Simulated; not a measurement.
# How the conductance of NbC/SiC/NbC changes with thickness, part 3 of 6

Aim: the conductance of NbC/SiC/NbC junctions as the barrier thickens. Both electrodes are NbC rock salt(111); the barrier is SiC zinc blende(111) (whole bilayers). In the first transport cell, after relaxation, the nearest pair of electrode and barrier is Nb–C at 2.18 Å, along the normal, at the lower face and Nb–Si at 3.02 Å, at a slant, at the upper one. All share a net of side 3.14 Å, which strains the lower electrode by -1.3 % and the barrier by +1.4 %, against typed lattice constants near PBE's. The first steps treat the bulk electrodes alone.

PBE DFT, plane waves, PAW files (the session's first sound run).

So far. Step 3 (Relaxation): The largest force component on a free atom ends at 0.017 eV/Å. The work functions of the outer faces are 6.75 and 6.79 eV.

**4. T(E) of the junction**

This step: PBE DFT, plane waves, PAW files; ballistic transmission by layer matching between semi-infinite leads.

System of this step: NbC/SiC/NbC. The cell holds 36 atoms: 16 Nb, 17 C and 3 Si. Its edges and angles: a = 3.140 Å, b = 3.140 Å, c = 60.344 Å, α = 90.0°, β = 90.0°, γ = 120.0°. Regions: left electrode, 15 atoms (8 Nb and 7 C); barrier, 6 atoms (3 C and 3 Si); right electrode, 15 atoms (8 Nb and 7 C). Vacuum lies along c.

The relaxed core is set between ideal electrode layers (this cell holds 6 atomic planes between the electrodes; where that differs from the relaxed slab, whole periods were copied in or cut out without a new relaxation), which the solver continues as semi-infinite leads. A wide energy window on a coarse mesh (12×12) shows where the Fermi level lies against the barrier's bands; the projected density of states shows how far the metals' states reach in.

input.yaml

```yaml
crystal:
  lattice:
    - [3.14, 0.0, 0.0]
    - [-1.57, 2.7193197679, 0.0]
    - [0.0, 0.0, 60.3440214075]
  atoms:
    - { symbol: Nb, position: [0.33333333, 0.66666667, 0.1160015497] }
    - { symbol: C, position: [0.66666667, 0.33333333, 0.1376073153] }
    - { symbol: Nb, position: [0.0, 0.0, 0.1592130808] }
    - { symbol: C, position: [0.33333333, 0.66666667, 0.1808188463] }
    - { symbol: Nb, position: [0.66666667, 0.33333333, 0.2024246119] }
    - { symbol: C, position: [0.0, 0.0, 0.2240303774] }
    - { symbol: Nb, position: [0.33333333, 0.66666667, 0.2456361429] }
    - { symbol: C, position: [0.66666667, 0.33333333, 0.2672419085] }
    - { symbol: Nb, position: [0.0, 0.0, 0.288847674] }
    - { symbol: C, position: [0.33333333, 0.66666667, 0.3104534395] }
    - { symbol: Nb, position: [0.66666667, 0.33333333, 0.332059205] }
    - { symbol: C, position: [0.0, 0.0, 0.3536649706] }
    - { symbol: Nb, position: [0.33333333, 0.66666667, 0.3752707361] }
    - { symbol: C, position: [0.66666667, 0.33333333, 0.3968765016] }
    - { symbol: Nb, position: [0.0, 0.0, 0.4145172421] }
    - { symbol: C, position: [0.0, 0.0, 0.4506153449] }
    - { symbol: Si, position: [0.33333333, 0.66666667, 0.4601593513] }
    - { symbol: C, position: [0.33333333, 0.66666667, 0.492165554] }
    - { symbol: Si, position: [0.66666667, 0.33333333, 0.5021212893] }
    - { symbol: C, position: [0.66666667, 0.33333333, 0.5338496913] }
    - { symbol: Si, position: [0.0, 0.0, 0.5450315556] }
    - { symbol: Nb, position: [0.33333333, 0.66666667, 0.5850407392] }
    - { symbol: C, position: [0.66666667, 0.33333333, 0.6031234984] }
    - { symbol: Nb, position: [0.0, 0.0, 0.6247292639] }
    - { symbol: C, position: [0.33333333, 0.66666667, 0.6463350294] }
    - { symbol: Nb, position: [0.66666667, 0.33333333, 0.667940795] }
    - { symbol: C, position: [0.0, 0.0, 0.6895465605] }
    - { symbol: Nb, position: [0.33333333, 0.66666667, 0.711152326] }
    - { symbol: C, position: [0.66666667, 0.33333333, 0.7327580915] }
    - { symbol: Nb, position: [0.0, 0.0, 0.7543638571] }
    - { symbol: C, position: [0.33333333, 0.66666667, 0.7759696226] }
    - { symbol: Nb, position: [0.66666667, 0.33333333, 0.7975753881] }
    - { symbol: C, position: [0.0, 0.0, 0.8191811537] }
    - { symbol: Nb, position: [0.33333333, 0.66666667, 0.8407869192] }
    - { symbol: C, position: [0.66666667, 0.33333333, 0.8623926847] }
    - { symbol: Nb, position: [0.0, 0.0, 0.8839984503] }
kpoints:
  mp_grid: { grid: [12, 12, 1] }
scf:
  occupations: { method: fermi_dirac, width: 0.1 }
  max_iter: 150
hamiltonian:
  xc: pbe
output:
  transmission:
    kmesh: [12, 12]
    e_range: [-2.5, 2.5]
    de: 0.1
    leads: [[6, 8], [28, 30]]
  dos: { projected: true, e_range: [-6, 5], de: 0.05 }
  write_potential: true
  write_density: true
  volumetric_format: npy
  elf: true
```

On the command line:

```sh
> dft run input.yaml --threads 4 --pin off --max-ram 10240MiB --backend cpu --events-out ev --progress --plain --runs-dir out
```

Numbers of over 12 decimals in the logs are rounded to 6 here.

The log of the run:

```text
[...]
Crystal: 36 atoms, lattice volume = 515.257 Å³
Basis set: ecut = 420 eV, 9969 PW (Γ)
Bands: 180, of which v1, the nominal top of the filled ones, is band 144 counted from 1 (143 counted from 0)
Symmetry: 6 space group operations
[...]
k-points: 19 of 144 (time reversal used)
[...]
SCF iter   1: F=—  HF=-79023.682094 eV  |F-HF|=—  |Δ(HF+E_count)|=         —  Δρ=1.06e-2  dr2=6.07e1  ethr=1.77e-3  ⟨swp⟩=7.5  Hψ=16194  notcnv=0
[...]
SCF iter  10: F=-79023.242555 eV  HF=-79023.242556 eV  |F-HF|=8.93e-9  |Δ(HF+E_count)|=   6.81e-9  Δρ=8.66e-7  dr2=1.08e-8  ethr=3.47e-11  ⟨swp⟩=9.9  Hψ=8722  notcnv=0
SCF 1 converged in 10 iterations: F = -79023.242555 eV  dr2 = 1.08e-8
[...]
transmission: 109 of 1083 steps passed
transmission: 217 of 1083 steps passed
[...]
transmission: 1083 of 1083 steps passed
WARN: The output density's exchange-correlation potential varies sharply where the density is thin. Do not read a vacuum level from v_tot or v_xc, or from such a field of the output density. On a cell that repeats whose density bears no net charge and no dipole along the vacuum's axis use v_es (v_loc + v_h of the components); under efield.dipole_correction with no amplitude use v_es + v_field, which holds any externa [...]
SCF converged after 10 iterations
Free energy (F): -79023.242555 eV
[...]
Internal energy: -79022.744072 eV  (E = F + TS)
E sigma→0 (E₀):  -79022.993314 eV
Entropy (-TS):   -0.498483 eV (-13.847 meV/atom)
Fermi energy:    12.992276 eV
[...]
--- Band table (eV; the first three rows and the last of 19) ---
  k-point 0: bands = [... 140 lower, 12.4446, 12.4446, 12.5489, 12.5500, 12.6439, 12.6439, 12.6657, 12.7189, ... 32 higher]
  k-point 1: bands = [... 140 lower, 12.3649, 12.4010, 12.4454, 12.4691, 12.5149, 12.6872, 12.7792, 12.8889, ... 32 higher]
  k-point 2: bands = [... 140 lower, 12.2583, 12.4904, 12.5201, 12.5678, 12.6841, 12.7599, 12.7881, 12.8271, ... 32 higher]
  k-point 18: bands = [... 140 lower, 13.6256, 13.7293, 13.8343, 13.8882, 13.9238, 13.9257, 13.9338, 13.9342, ... 32 higher]
--- Transmission ---
  basis      : 73 plane waves across, 57 finite elements along
  points     : 19, standing for a mesh of 12 x 12
  energies   : 51 from -2.500000 to 2.500000 eV about the Fermi level, 0.100000 eV apart; the leads are filled to 0.000000 eV, and channels, transmission and decay are at 0.000000 eV
  crystal 0  : Nb1C1, at the sites [6, 8], period 2.6076 Å, over 18.25 Å; its Hamiltonian steps by up to 31.9 meV: too much for a lead, lay more layers or, if its atoms are ordered, name the step of that order
    offset         : up to 0.0000 Å between an atom of the period and one for which it stands
    channels       : 1.250000e0 a spin
    conductance    : none, the energies end too early or step too widely for 300 K: set another output.transmission.e_range or a lower de, or, where they end at an eighth of basis.ecutwfc, a higher one
    slowest decay  : 0.3448 /Å at (0.3333, 0.3333)
[...]
channels       : 1.250000e0 a spin
[...]
slowest decay  : 0.3451 /Å at (0.3333, 0.3333)
  junction   : crystal 0 to crystal 1, 17.31 to 42.79 Å
    transmission   : 1.545727e-1 a spin
[...]
```

It took 2.4 min on 4 threads of Arm Neoverse V2, shared host; peak memory 3.1 GiB; 9.4 min of CPU time.

In the SCF lines HF is the Harris–Foulkes energy and dr2 the Hartree energy of the density residual, in eV; the loop may stop once dr2 is under the threshold and the program's other checks hold. Hψ counts applications of the Hamiltonian.

This step gave:

- free energy: -79023.2426 eV
- Fermi energy: 12.99 eV
- level to which the leads are filled: 0 eV from the Fermi level
- transmission at the Fermi level (a spin, zone mean): 0.1546
- channels of the lower lead: 1.25
- channels of the upper lead: 1.25
- potential step in the lower lead: 31.9 meV
- potential step in the upper lead: 38.1 meV

One spin. The transmission, zone mean by energy, zero at the Fermi level:

energy (eV), transmission, zone mean and a bar:
```
    -2.50      0.062 #########
    -2.40      0.085 ############
    -2.30      0.014 #
    -2.20      0.006 
    -2.00      0.012 #
    -1.80      0.023 ###
    -1.60      0.034 ####
    -1.50      0.013 #
    -1.30      0.061 #########
    -1.10      0.069 ##########
    -1.00      0.157 ########################
    -0.90      0.111 #################
    -0.80      0.058 ########
    -0.60      0.070 ##########
    -0.40      0.182 ############################
    -0.30      0.166 #########################
    -0.10      0.102 ###############
     0.00      0.155 ########################
     0.10      0.131 ####################
     0.20      0.195 ##############################
     0.30      0.078 ###########
     0.40      0.044 ######
     0.60      0.081 ############
     0.80      0.015 #
     0.90      0.014 #
     1.10      0.015 #
     1.30      0.008 
     1.50      0.007 
     1.60      0.027 ###
     1.80      0.026 ###
     2.00      0.050 #######
     2.20      0.073 ###########
     2.30      0.052 #######
     2.50      0.044 ######
```

One spin. Open channels, zone mean against energy, zero at the Fermi level:

```
energy (eV)  lower lead  upper lead
      -2.50        0.75        0.75
      -2.40       0.625       0.625
      -2.20         0.5         0.5
      -2.10         0.5         0.5
      -2.00       0.417       0.417
      -1.80       0.292       0.292
      -1.70       0.333       0.333
      -1.60       0.458       0.458
      -1.40       0.493       0.535
      -1.30       0.514       0.514
      -1.10       0.604       0.604
      -1.00       0.896       0.896
      -0.90       0.938       0.938
      -0.70        1.05        1.05
      -0.60       0.965       0.965
      -0.50        1.01        1.01
      -0.30       0.972       0.972
      -0.20        1.21        1.21
      -0.10        1.25        1.25
       0.00        1.25        1.25
       0.10        1.33        1.33
       0.20        1.38        1.38
       0.30        1.29        1.29
       0.50        1.35        1.35
       0.60        1.39        1.39
       0.70        1.47        1.47
       0.90        1.72        1.72
       1.00        1.81        1.81
       1.10        1.76        1.76
       1.30        1.81        1.81
       1.40        1.60        1.60
       1.60        1.81        1.81
       1.70        1.93        1.93
       1.80        2.01        2.01
       2.00        2.37        2.37
       2.10        2.17        2.17
       2.20        2.12        2.12
       2.40        1.56        1.56
       2.50        1.44        1.44
```

Transmission over k1 and k2. At 0.0000 eV from the Fermi level.

Ten even steps from '_' (0.000) to '@' (0.813):
```
____@@____@@____________
::@@++______++@@::______
________________________
::________**________::__
__@@____**____**____@@__
____++______________++__
____@@____**____**____@@
::__::________**________
________________________
::______::@@++______++@@
______________@@____@@__
____::__::______::__::__
```
Columns: k1 (b1) from -0.5 to 0.417; rows upwards: k2 (b2) from -0.5 to 0.417.

Open channels of the lower lead over k1 and k2. At 0.0000 eV from the Fermi level.

Ten even steps from '0' (0.00) to '9' (3.00):
```
333663333333
333333333303
663333336633
363366633633
333366663333
333366966333
333336666333
333633666336
633663333336
330333333333
333333336633
333633333633
```
Columns: k1 (b1) from -0.5 to 0.417; rows upwards: k2 (b2) from -0.5 to 0.417.

Projected DOS an atom over height of the atomic layer and energy from the Fermi level. Layers: Nb C Nb C Nb C Nb C Nb C Nb C Nb C Nb C Si C Si C Si Nb C Nb C Nb C Nb C Nb C Nb C Nb C Nb; projections on atoms miss part of the total, and the computed bands can run out at the top of the range; a column is the mean of 3 neighbouring layers, the last of those left over.

Ten even steps from '0' (0.02 states/eV) to '9' (2.09 states/eV), each cell a mean:
```
624220042426
313110021323
323210022323
212110021212
212120021112
312130021112
411120021114
301010010103
200012120102
211112110012
000024211000
000001210000
000002100000
111112201111
211112111112
422222222224
544561155445
599871179995
455452154454
222222122222
111111111111
122220022221
```
Columns: height of the atomic layer (Å) from 8.3 to 52.0 (not evenly spaced); rows upwards: energy from the Fermi level (eV) from -6 to 1.95.

Valence density in the ca plane at fractional y = 0.000, with atoms of Nb and C and Si within 0.2 Å of it. It is the smooth field of the valence electrons, not physical close to the nuclei.

Ten steps, logarithmic in the rise over the least value, from '0' (0.1 e/Å³) to '9' (5.0 e/Å³), each cell a mean:
```
22457776432247999855777641001110013332344322
33445665433345788644566532123322123444433333
44444444454444454322344432234543223444322234
56543334565555432211233333345654334443222245
55543334555454443212234332345553333444322245
34445554444444566433455432234432223444332234
23356765433346899755677542012221113443343322
22457776432247999866777641000100012320344322
```
Columns run along c (16.0 Å, from fractional 0.32 to 0.59 of the cell), rows up along a (3.1 Å). Atoms in or near the plane, at fractional coordinates: C at (0.35, 0.00), Nb at (0.41, 0.00), C at (0.45, 0.00), Si at (0.55, 0.00).

ELF in the ca plane at fractional y = 0.000, with atoms of Nb and C and Si within 0.2 Å of it. It is the smooth field of the valence electrons, not physical close to the nuclei.

Ten even steps from '0' (0.00) to '9' (0.77), each cell a mean:
```
00000000000123567765332269688322236974896322
00000000000113444432234336984243223699963223
00000000000012332223236742223675222257522225
00000000000011222244348974336885244223224435
00000000000012222234337863225885233234323325
00000000000012333222235533542464212479742124
00000000000123455543333249996233225898985223
00000000000124567776432278369312237961697322
```
Columns run along c (16.0 Å, from fractional 0.00 to 0.27 of the cell), rows up along a (3.1 Å). Atoms in or near the plane, at fractional coordinates: Nb at (0.16, 0.00), C at (0.22, 0.00).

Electrostatic potential energy in the ca plane at fractional y = 0.000, with atoms of Nb and C and Si within 0.2 Å of it. With pseudopotentials it is smooth inside the atoms' cores, unlike the true potential.

Ten even steps from '0' (-44 eV) to '9' (18 eV), each cell a mean:
```
99999999999999999999999840002789999720279999
99999999999999999988899874125899888876788889
99999999999999999877788988778888877889887788
99999999999999999865688899899888756789876578
99999999999999999876788888888888766789876678
99999999999999999888889886557898878888888888
99999999999999999999999851003799988853588899
99999999999999999999999830001689999710179999
```
Columns run along c (16.0 Å, from fractional 0.00 to 0.27 of the cell; values clipped at the 3rd and 97th percentile), rows up along a (3.1 Å). Atoms in or near the plane, at fractional coordinates: Nb at (0.16, 0.00), C at (0.22, 0.00).

At the Fermi level the transmission is 0.15, as a zone mean for one spin on this coarse mesh. At the Fermi level the layers of this cell's barrier hold from 0.098 to 0.39 states an eV and atom: none is empty there, through tails of the electrodes' states or through bands of its own. In the worse lead the potential repeats within 38 meV, which the program flags as too much for a lead, so G carries that doubt.

(Continued in part 4 of 6.)

[Logs are printed without paths, hosts, clocks, repeated set-up lines and the standing remarks that a program may print on its own settings, such as how far it seeks lower states.]

[Hosts, paths, dates, database ids (printed as entryN), source tags and the programs' standing remarks are cut or masked in the printed files.]
